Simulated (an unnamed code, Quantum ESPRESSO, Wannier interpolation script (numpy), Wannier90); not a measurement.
# Do two codes agree on the Hall response of 2H NiF2 monolayer?, part 3 of 3

Aim: run one cell of 2H NiF2 monolayer through two programs and see how far the Hall conductivities agree.

unnamed code, and Quantum ESPRESSO with Wannier90; PBE, plane waves, spinors with spin–orbit coupling; Wannier interpolation.

So far. Step 7 (Sums over the zone): On the meshes from coarse to fine the spin Hall component z:xy at 100 K reads 0.016, 0.016 and 0.016 (hbar/e) e²/h. The value is small. Step 8 (The state with spin–orbit coupling, Quantum ESPRESSO): The run ends ferromagnetic, in the typed pattern.

### Step 12. Berry-phase sums

Level of this step: Wannier interpolation of PBE plane-wave DFT on spinors with spin-orbit coupling, PseudoDojo norm-conserving fully relativistic potentials; rigid bands, intrinsic parts; majority spin along the axis (Wannier interpolation script (numpy)).

The same sums are made on Wannier90's model.

A script takes Wannier90's subspace and gauge as they are, with no iterations of its own, and reads the exact spin matrices. Pairs of states closer than 0.02 eV are damped in the spin and orbital sums (the key broadening serves the optics alone). Meshes are rounded to multiples of the Wannier mesh, and the results are averaged over the point group, which imposes its zeros and equalities. The cell holds 15.3 Å along the normal, vacuum included. Logs give S/cm of that cell; tables and results give the sheet's conductance, and components with a current or field along the normal have no meaning. The axis is that of the majority spin, which the programs print as a positive magnetization.

The input, berry.in:

```
seed = w
model = wannier90
reduce_mesh = true
fermi_energy = -3.11609
temperature = 100
threads = 4
electrons = 24
moments = 0.000 -0.000 1.619  -0.000 0.000 0.163  0.000 -0.000 0.163
meshes = 65 65 1  140 140 1  210 210 1
outer_window = -26.87 25.91
frozen_window = -26.87 -0.61
broadening = 0.05
plane = -0.5 -0.5 -0.0  1 0 0  0 1 0
plane_points = 61
node_window = 0.2
node_mesh = 14
```

Command:

```sh
> python berry.py berry.in
```

Log:

```text
Wannier interpolation of Berry-phase quantities

 bands 94, functions 28, k-points 25 (5 5 1), neighbours 8
 states in the outer window: 68 to 93; frozen: 26 to 27
 subspace: Omega_I = 12.2443 A^2 [...]; least singular value of the projections 3.67e-01; [...]; share on the trial orbitals 0.9664
 total spread 16.0003 A^2
   n      centre (A)                     spread (A^2)
   1    0.0000    0.0000    7.6700     1.6980
   2    0.0000    0.0000    7.6700     1.6556
   3    0.0000    0.0000    7.6700     0.4229
   4    0.0000    0.0000    7.6700     0.4395
   5    0.0000    0.0003    7.6700     0.3949
   6    0.0000    0.0023    7.6700     0.4233
[...]
sums are averaged over 12 operations of the point group (6 with time reversal)
 Fermi level of the model for 24 electrons at 100 K: -3.0924 eV (+24 meV from the typed one)
 model ready after 2 s

 anomalous Hall conductivity at the Fermi level (S/cm)
   mesh            T = 0: yz          zx          xy    |  T: yz          zx          xy       seconds   points summed
   65   65    1          0.0         0.0         4.1  |         0.0         0.0        14.2       1.7      4225
  140  140    1          0.0         0.0         4.1  |         0.0         0.0        14.3       1.5      3625
  210  210    1          0.0         0.0         4.0  |         0.0         0.0        14.2       3.1      7900
 mesh 65 65 1: spin Hall z:xy x:yz y:zx       4.4      -2.1      -1.1; orbital      45.7    -104.3       5.6; Nernst   0.000   0.000  -0.271
 mesh 140 140 1: spin Hall z:xy x:yz y:zx       4.5      -2.1      -1.1; orbital      45.6    -104.3       5.5; Nernst   0.000   0.000  -0.270
 mesh 210 210 1: spin Hall z:xy x:yz y:zx       4.4      -2.1      -1.1; orbital      45.6    -104.2       5.5; Nernst   0.000   0.000  -0.269
 largest part removed by the averaging on the shifted mesh 65 65 1 (noise of model and mesh): ahc 0, shc 0, ohc 0

 at the Fermi level, T = 100 K: states below 24.000, density of states 3.228 /eV a cell
 anomalous Nernst conductivity yz zx xy (A/(m K)):     0.000     0.000    -0.269
 plasma energies xx yy zz (eV):    0.572    0.572    0.000
 spin moment of the model (muB):    0.000    0.000    1.990
 orbital moment about the atoms (muB):   0.0000   0.0000   0.1713
 spin Hall conductivity ((hbar/e) S/cm); rows current, columns field
   x         0.0        0.0        0.0
             0.0        0.0       -2.1
             0.0        1.1        0.0
   y         0.0        0.0        2.1
             0.0        0.0        0.0
            -1.1        0.0        0.0
   z         0.0        4.4        0.0
            -4.4        0.0        0.0
             0.0        0.0        0.0
 orbital (atom-centred) Hall conductivity ((hbar/e) S/cm); rows current, columns field
   x         0.0        0.0        0.0
             0.0        0.0     -104.2
             0.0       -5.5        0.0
   y         0.0        0.0      104.2
             0.0        0.0        0.0
             5.5        0.0        0.0
   z         0.0       45.6        0.0
           -45.6        0.0        0.0
             0.0        0.0        0.0
[...]
curvature map on 61 x 61 points: largest |Omega| x y z (A^2)        0.0        0.0        2.2

 touching points of neighbouring bands within 0.2 eV: 0 found (0 s; the search isn't exhaustive)
    k (fractional)              lower band  E-EF (eV)  Chern number

 done after 10 s
```

Elapsed: 10 s, on 4 threads of Arm Neoverse V1, shared host; peak memory 0.2 GiB; 31 s of CPU time.

Counting electrons on the dense mesh moves the Fermi energy by +24 meV from the typed one; the mesh and smearing of the self-consistent run and the miss of the model all enter. All sums of the script use the moved value.

The model follows the run's bands within 1.5 eV of the Fermi energy to 1.6 meV r.m.s. and 5.3 meV at worst, inside the 50 and 400 meV that were set as limits.

On the meshes from coarse to fine the Hall conductance at 100 K reads 0.056, 0.057 and 0.056 e²/h. The value is small.

On the meshes from coarse to fine the spin Hall component z:xy at 100 K reads 0.017, 0.018 and 0.017 (hbar/e) e²/h. The value is small.

### Step 13. Side by side

Potentials: norm-conserving in the unnamed code, norm-conserving in Quantum ESPRESSO (the same PseudoDojo files). Cutoffs 1070 and 1360.6 eV, self-consistent meshes 8×8×1 and 8×8×1, smearing 0.05 and 0.05 eV.

```
                                              quantity   unnamed  Quantum ESPRESSO
                          Hall conductivity, xy (e²/h)     0.054             0.056
                        Nernst conductivity, xy (nA/K)    -0.415            -0.412
                spin Hall conductivity ((hbar/e) e²/h)     0.016             0.017
miss along the path near the Fermi energy, r.m.s. (eV)  0.002198            0.0016
```

The runs together. Anomalous Hall conductivity against shift of the Fermi energy, zero at the neutral filling:

```
shift of the Fermi energy (eV)  unnamed (e²/h)  Quantum ESPRESSO (e²/h)
                         -1.50         -0.398                   -0.373
                         -1.40          0.002                     0.01
                         -1.30         -0.133                   -0.108
                         -1.20           -0.3                   -0.306
                         -1.10         -0.219                   -0.234
                         -1.00         -0.126                   -0.133
                         -0.90         -0.077                   -0.081
                         -0.80         -0.044                   -0.046
                         -0.65         -0.013                   -0.016
                         -0.55         -0.032                   -0.034
                         -0.45         -0.191                   -0.168
                         -0.35         -0.865                   -0.889
                         -0.25         -0.012                   -0.024
                         -0.15          0.056                    0.057
                         -0.05          0.046                    0.048
                          0.00          0.054                    0.056
                          0.05          0.758                    0.758
                          0.15          0.617                     0.63
                          0.25          0.253                    0.258
                          0.35          0.086                    0.091
                          0.45          0.021                    0.026
                          0.55          -0.01                   -0.006
                          0.65          0.015                    0.015
                          0.80              0                        0
                          0.90              0                        0
                          1.00              0                        0
                          1.10              0                        0
                          1.20              0                        0
                          1.30              0                        0
                          1.40              0                        0
                          1.50              0                        0
```

### Step 14. What came out

```json
{
 "Hall conductivity, xy, the unnamed code": "0.054 e²/h",
 "Hall conductivity, xy, Quantum ESPRESSO": "0.056 e²/h",
 "spin Hall conductivity, the unnamed code": "0.016 (hbar/e) e²/h",
 "spin Hall conductivity, Quantum ESPRESSO": "0.017 (hbar/e) e²/h"
}
```

What this shows: The Hall conductivities, 0.054 and 0.056, differ by 3.6 % of the larger. At the Fermi energy the spin Hall values are small in both programs, 0.016 and 0.017. A shift of the Fermi energy by ±0.1 eV moves the largest component of the unnamed-code model between 0.046 and 0.918 e²/h, so doping, disorder or another functional can change it much. Over the scan the two curves (xy) lie furthest apart at a shift of -0.40 eV (-0.644 against -0.483), which is 18 % of the larger curve's peak; it is a single point of the scan and may be an artefact of the mesh. Both models are summed by one script on like meshes, so this tests the states and the Wannier functions, not the sum. The spin operators differ too: projected for the unnamed code, exact for Quantum ESPRESSO. The self-consistent runs give net moments of 1.99 and 1.99 μB a cell. In the results only the spin Hall component with the spin along the moments is given; where spin–orbit splittings are small, it also hangs on the damping of close pairs (0.02 eV here). Only the intrinsic part is computed; wherever there are carriers, scattering adds side-jump and skew parts of either sign. The typed magnetic state was kept; it was not shown to be the lowest, and a real sample may order otherwise. Without a Hubbard U, semilocal functionals describe the d shells of such compounds poorly.

[Logs and program files are shortened in this print: banners, set-up blocks, solver, clock and traceback lines can be left out without a mark of their own.]

[Logs are printed without paths, hosts, clocks, repeated set-up lines and the standing remarks that a program may print on its own settings, such as how far it seeks lower states.]

[Hosts, paths, dates, database ids (printed as entryN), source tags and the programs' standing remarks are cut or masked in the printed files.]

[Where a cell is said to come from a database of computed structures, the database is the Materials Project.]

[Lattice constants of own cells that a recipe calls measured were typed without a cited source.]

[This study's Quantum ESPRESSO runs used version 7.5.]
